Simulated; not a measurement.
# Ge2As4W (MoSi2N4-type monolayer): the gap up the ladder of methods

Wanted: a ladder of band gaps for Ge2As4W (MoSi2N4-type monolayer), cheapest first.

Calculated with an electronic-structure code; density functionals, hybrids and G0W0, plane waves, PAW.

Most raw output is cut from this account.

In doubt: masses and optical values from hybrid runs of this build are listed as unsure (step 8), which bears on the screening that GW takes from such a start.

**1. Starting point**

The cell holds 7 atoms: 1 W, 4 As and 2 Ge. Cell: a = 3.610 Å, b = 3.610 Å, c = 43.200 Å, α = 90.0°, β = 90.0°, γ = 120.0°. Vacuum lies along c.

The structure was relaxed with LDA. The runs that relaxed it are not among those shown. Spin-orbit coupling is left out unless a step names it. The Coulomb interaction is cut off across the vacuum.

**2. LDA on the 6×6×1 mesh**

Levels along a band path, at the cheap level, show where the edges lie and whether the meshes to come will hold them.

This step: DFT, LDA, plane waves, PAW; PAW set soft_1.

The input, input.yaml:

```yaml
crystal:
  lattice:
    - [3.6098771035, 0.0, 0.0]
    - [-1.8049385518, 3.1262452762, 0.0]
    - [0.0, 0.0, 43.2]
  atoms:
    - { symbol: W, position: [0.0, 0.0, 0.5] }
    - { symbol: As, position: [0.3333333333, 0.6666666667, 0.5335697027] }
    - { symbol: As, position: [0.3333333333, 0.6666666667, 0.4664302973] }
    - { symbol: Ge, position: [0.3333333333, 0.6666666667, 0.5889312921] }
    - { symbol: Ge, position: [0.3333333333, 0.6666666667, 0.4110687079] }
    - { symbol: As, position: [0.6666666667, 0.3333333333, 0.6157689906] }
    - { symbol: As, position: [0.6666666667, 0.3333333333, 0.3842310094] }
  periodic: [true, true, false]
kpoints:
  mp_grid: { grid: [6, 6, 1] }
  band_path:
    path:
      - [0, 0, 0]
      - [0.5, 0, 0]
      - [0.3333333333333, 0.3333333333333, 0]
      - [0, 0, 0]
    npoints: 10
hamiltonian:
  xc: lda
  pseudopotentials: { kind: paw, paw: { folder: soft_1 }, xc_functional: pbe }
scf:
  occupations: { method: fermi_dirac, width: 0.02 }
  n_extra_bands: 6
output:
  eigenvalues: true
  write_density: true
  write_potential: true
  elf: true
  volumetric_format: npy
```

Launch:

```bash
$ dft run input.yaml --threads 8 --pin off --max-ram 17510MiB --backend cpu --events-out ev --progress --plain --runs-dir out
```

Run time: 9.8 s. Hardware: 8 threads of Arm Neoverse V2, shared host; peak memory 1.8 GiB.

Numbers from this step:

```yaml
filled_bands: 51
gap: 0.4466 eV
valence_top_at: K
conduction_bottom_at: K
least_direct_gap: 0.4466 eV
cell_height: 43.20 Å
thickness_between_outer_atoms: 10.00 Å
ionisation_potential_top_face: 5.055 eV
electron_affinity_top_face: 4.609 eV
```

The gap is direct, at (0.333, 0.333, 0.000).

**3. LDA+SOC on the 9×9×1 mesh**

Spin-orbit coupling can split or shift the edges; a non-collinear run measures by how much.

This step: DFT, LDA with spin-orbit coupling, plane waves, PAW; PAW set soft_1.

input.yaml, as its differences from that of step 2:

```diff
@@ -15,3 +15,3 @@
 kpoints:
-  mp_grid: { grid: [6, 6, 1] }
+  mp_grid: { grid: [9, 9, 1] }
   band_path:
@@ -25,11 +25,10 @@
   xc: lda
-  pseudopotentials: { kind: paw, paw: { folder: soft_1 }, xc_functional: pbe }
+  pseudopotentials: { kind: paw_fr, paw: { folder: soft_1 }, xc_functional: pbe }
 scf:
   occupations: { method: fermi_dirac, width: 0.02 }
-  n_extra_bands: 6
+  n_extra_bands: 12
+magnetization:
+  noncollinear: true
+  spin_orbit: true
 output:
   eigenvalues: true
-  write_density: true
-  write_potential: true
-  elf: true
-  volumetric_format: npy
```

Elapsed: 1.9 min, on 8 threads; peak memory 7.2 GiB.

Numbers from this step:

| Property | Result |
| --- | --- |
| filled bands | 102 |
| gap | 0.1649 eV |
| valence top at | K |
| conduction bottom at | K |
| least direct gap | 0.1649 eV |
| cell height | 43.20 Å |
| thickness between outer atoms | 10.00 Å |
| ionisation potential (top face) | 4.809 eV |
| electron affinity (top face) | 4.644 eV |

The gap stands −0.28 eV against LDA.

**4. r2SCAN on the 9×9×1 mesh**

The meta-GGA depends on the orbitals through the kinetic-energy density, which usually opens the gap somewhat.

This step: DFT, r2SCAN, plane waves, PAW; PAW set soft_1.

input.yaml, the sections that differ from step 3:

```yaml
kpoints:
  mp_grid: { grid: [9, 9, 1] }
  band_path:
    path: [[0.0, 0.0, 0.0], [0.5, 0.0, 0.0], [0.3333333333, 0.3333333333, 0.0]]
    npoints: 1
hamiltonian:
  xc: r2scan
  pseudopotentials: { kind: paw, paw: { folder: soft_1 } }
scf:
  occupations: { method: fixed }
  n_extra_bands: 6
# crystal, output: as in step 3
# magnetization: removed
```

Run time: 14 s. Hardware: 8 threads; peak memory 2.5 GiB.

Numbers from this step:

| Quantity | Value |
| --- | --- |
| gap | 0.5278 eV |
| valence top at | K |
| conduction bottom at | K |
| least direct gap | 0.5278 eV |
| ionisation potential (top face) | 4.970 eV |
| electron affinity (top face) | 4.442 eV |

The gap stands +0.08 eV against LDA.

**5. HSE06 on the 6×6×1 mesh**

HSE06 mixes in a quarter of exact exchange at short range. Exchange couples all pairs of k points, which makes a full band path dear, so levels are read on the mesh and at chosen points.

This step: DFT, HSE06, plane waves, PAW; PAW set soft_1.

input.yaml, as its differences from that of step 4:

```diff
@@ -15,3 +15,3 @@
 kpoints:
-  mp_grid: { grid: [9, 9, 1] }
+  mp_grid: { grid: [6, 6, 1] }
   band_path:
@@ -20,3 +20,3 @@
 hamiltonian:
-  xc: r2scan
+  xc: hse06
   pseudopotentials: { kind: paw, paw: { folder: soft_1 } }
@@ -25,2 +25,3 @@
   n_extra_bands: 6
+  convergence: { dr2_threshold: 1.0e-10 }
 output:
```

It took 1.9 min on 8 threads; peak memory 9 GiB; 14 min of CPU time.

Numbers from this step:

| Item | Value |
| --- | --- |
| gap | 0.7012 eV |
| valence top at | K |
| conduction bottom at | K |
| least direct gap | 0.7012 eV |
| ionisation potential (top face) | 5.056 eV |
| electron affinity (top face) | 4.355 eV |

The gap stands +0.25 eV against LDA.

**6. PBE0 on the 6×6×1 mesh**

PBE0 differs from HSE06 by long-range exchange, so the pair shows what that tail is worth.

This step: DFT, PBE0, plane waves, PAW; PAW set soft_1.

input.yaml, as its differences from that of step 5:

```diff
@@ -20,3 +20,3 @@
 hamiltonian:
-  xc: hse06
+  xc: pbe0
   pseudopotentials: { kind: paw, paw: { folder: soft_1 } }
@@ -25,3 +25,2 @@
   n_extra_bands: 6
-  convergence: { dr2_threshold: 1.0e-10 }
 output:
```

Run time: 1.8 min. Hardware: 8 threads; peak memory 9.7 GiB; 13 min of CPU time.

This step gave:

```
gap                             : 1.263 eV
valence top at                  : K
conduction bottom at            : K
least direct gap                : 1.263 eV
ionisation potential (top face) : 5.334 eV
electron affinity (top face)    : 4.071 eV
```

The gap stands +0.82 eV against LDA.

**7. G0W0@LDA, 6×6×1 mesh, 580 empty bands, screening to 65 eV, PAW set soft_1 files**

Now the one-shot GW correction: screening in the RPA, then the self-energy of the levels asked for. This step takes PAW set soft_1 files.

This step: G0W0 on LDA, plane waves, PAW; PAW set soft_1.

input.yaml, as its differences from that of step 6:

```diff
@@ -16,12 +16,13 @@
   mp_grid: { grid: [6, 6, 1] }
-  band_path:
-    path: [[0.0, 0.0, 0.0], [0.5, 0.0, 0.0], [0.3333333333, 0.3333333333, 0.0]]
-    npoints: 1
 hamiltonian:
-  xc: pbe0
-  pseudopotentials: { kind: paw, paw: { folder: soft_1 } }
+  xc: lda
+  pseudopotentials: { kind: paw, paw: { folder: soft_1 }, xc_functional: pbe }
 scf:
   occupations: { method: fixed }
-  n_extra_bands: 6
-output:
-  eigenvalues: true
+  convergence: { dr2_threshold: 1.0e-10 }
+gw:
+  n_empty_bands: 580
+  ecut_chi: 65.0
+  qp_bands: [v2, c2]
+  qp_kpoints: band_edges
+  screening: { model: contour_deformation }
```

It took 10 min on 8 threads; peak memory 15 GiB; 78 min of CPU time.

Numbers from this step:

- bands summed: 631
- plane waves in the screening matrix: 615
- G0W0 gap on the mesh: 0.5798 eV
- k of the valence top: 0.3333, 0.3333, 0
- k of the conduction bottom: 0.3333, 0.3333, 0
- starting gap on the mesh: 0.4466 eV
- least direct G0W0 gap on the computed points: 0.5798 eV

The gap on the mesh goes from 0.45 eV to 0.58 eV, a correction of +0.13 eV. The program marks an edge row as in doubt. Between the two edge states, bare exchange in place of the xc potential would open the gap by 3.40 eV, and correlation takes back 3.27 eV.

**8. G0W0@HSE06, 6×6×1 mesh, 269 empty bands, screening to 39 eV, PAW set soft_1 files**

The same correction from a different start measures what one shot leaves open. Bands and cutoff are not those of the step before, so part of the change comes from them.

This step: G0W0 on HSE06, plane waves, PAW; PAW set soft_1.

input.yaml, as its differences from that of step 7:

```diff
@@ -17,10 +17,9 @@
 hamiltonian:
-  xc: lda
-  pseudopotentials: { kind: paw, paw: { folder: soft_1 }, xc_functional: pbe }
+  xc: hse06
+  pseudopotentials: { kind: paw, paw: { folder: soft_1 } }
 scf:
   occupations: { method: fixed }
-  convergence: { dr2_threshold: 1.0e-10 }
 gw:
-  n_empty_bands: 580
-  ecut_chi: 65.0
+  n_empty_bands: 269
+  ecut_chi: 39.0
   qp_bands: [v2, c2]
```

The job ended after 6.6 min (8 threads; peak memory 9.8 GiB).

Numbers from this step:

```yaml
bands_summed: 320
plane_waves_in_the_screening_matrix: 253
g0w0_gap_on_the_mesh: 0.7426 eV
k_of_the_valence_top: 0.3333, 0.3333, 0
k_of_the_conduction_bottom: 0.3333, 0.3333, 0
starting_gap_on_the_mesh: 0.7013 eV
least_direct_g0w0_gap_on_the_computed_points: 0.7426 eV
```

Against the run with 6×6×1 mesh, 580 empty bands, screening to 65 eV, PAW set soft_1 files on LDA, the gap moves by +0.16 eV, while the start moved by +0.25 eV.

**9. All levels together**

Times are wall times on 8 threads of Arm Neoverse V2, shared host, good to a factor of about two. G0W0 rows are gaps on the mesh, lowered by the amount that the mesh misses the start's edges, a rough step that assumes the same correction there, and left as they are where G0W0 moved an edge. Each GW time includes its own self-consistent start, and the row with a band path holds that path's cost.

| level | mesh | empty bands, cutoff | gap (eV) | least direct gap (eV) | time |
| --- | --- | --- | --- | --- | --- |
| LDA | 6×6×1 | - | 0.45 | 0.45 | 9.8 s |
| LDA+SOC | 9×9×1 | - | 0.16 | 0.16 | 1.9 min |
| r2SCAN | 9×9×1 | - | 0.53 | 0.53 | 14 s |
| HSE06 | 6×6×1 | - | 0.70 | 0.70 | 1.9 min |
| PBE0 | 6×6×1 | - | 1.26 | 1.26 | 1.8 min |
| G0W0@LDA | 6×6×1 | 580, 65 eV | 0.58 | - | 10 min |
| G0W0@HSE06 | 6×6×1 | 269, 39 eV | 0.74 | - | 6.6 min |

**10. Results**

```yaml
lda: 0.45 eV
lda_soc: 0.16 eV
r2scan: 0.53 eV
hse06: 0.70 eV
pbe0: 1.26 eV
g0w0_lda: 0.58 eV (631 bands)
g0w0_hse06: 0.74 eV (320 bands)
how_g0w0_is_read: gap on the mesh, lowered by the amount that the mesh misses the start's edges, a rough step that assumes the same correction there
known_limits: not at the basis limit; coarse mesh for a sheet; no spin-orbit coupling
```

In words: The lowest rung within 0.25 eV of G0W0@LDA is LDA (0.45 eV). Of the functionals, r2SCAN lies nearest G0W0@LDA (−0.05 eV), at 0.022 times its time. The G0W0 values span 0.16 eV over their starting points, which themselves span 0.25 eV; the highest and lowest are at different counts of bands, so the spread is not like for like. PBE0 lies 0.56 eV above HSE06, from the long-range exchange that HSE06 screens away. Spin-orbit coupling changes the LDA gap by −0.28 eV; only rows marked SOC hold it. The G0W0 rows differ in bands and cutoff, so their differences hold a basis part of either sign. Bands and cutoff are finite, so the gap is not at the basis limit. The miss can reach some tenths of an eV and take either sign; the mesh is an error of its own. Mesh or cutoff lie under what a gap needs, so these runs test behaviour and cost; their gaps are not to be quoted. The mesh in the plane is coarse for a sheet; gap and any exciton binding can still move on denser ones. The program marks a band-edge row as in doubt, so the gap is less sure than its digits.

[Paths, hosts, dates, memory and timing lines, banners, echoed tables and standing remarks are left out of the program output.]

[Logs are printed without paths, hosts, clocks, repeated set-up lines and the standing remarks that a program may print on its own settings, such as how far it seeks lower states.]

[Runs of the session that timed out or met a known fault of the program may be left out.]

[Cells called generated may have been cut or substituted from an entry of the Crystallography Open Database or the Materials Project.]

[Hosts, paths, dates, database ids (printed as entryN), source tags and the programs' standing remarks are cut or masked in the printed files.]
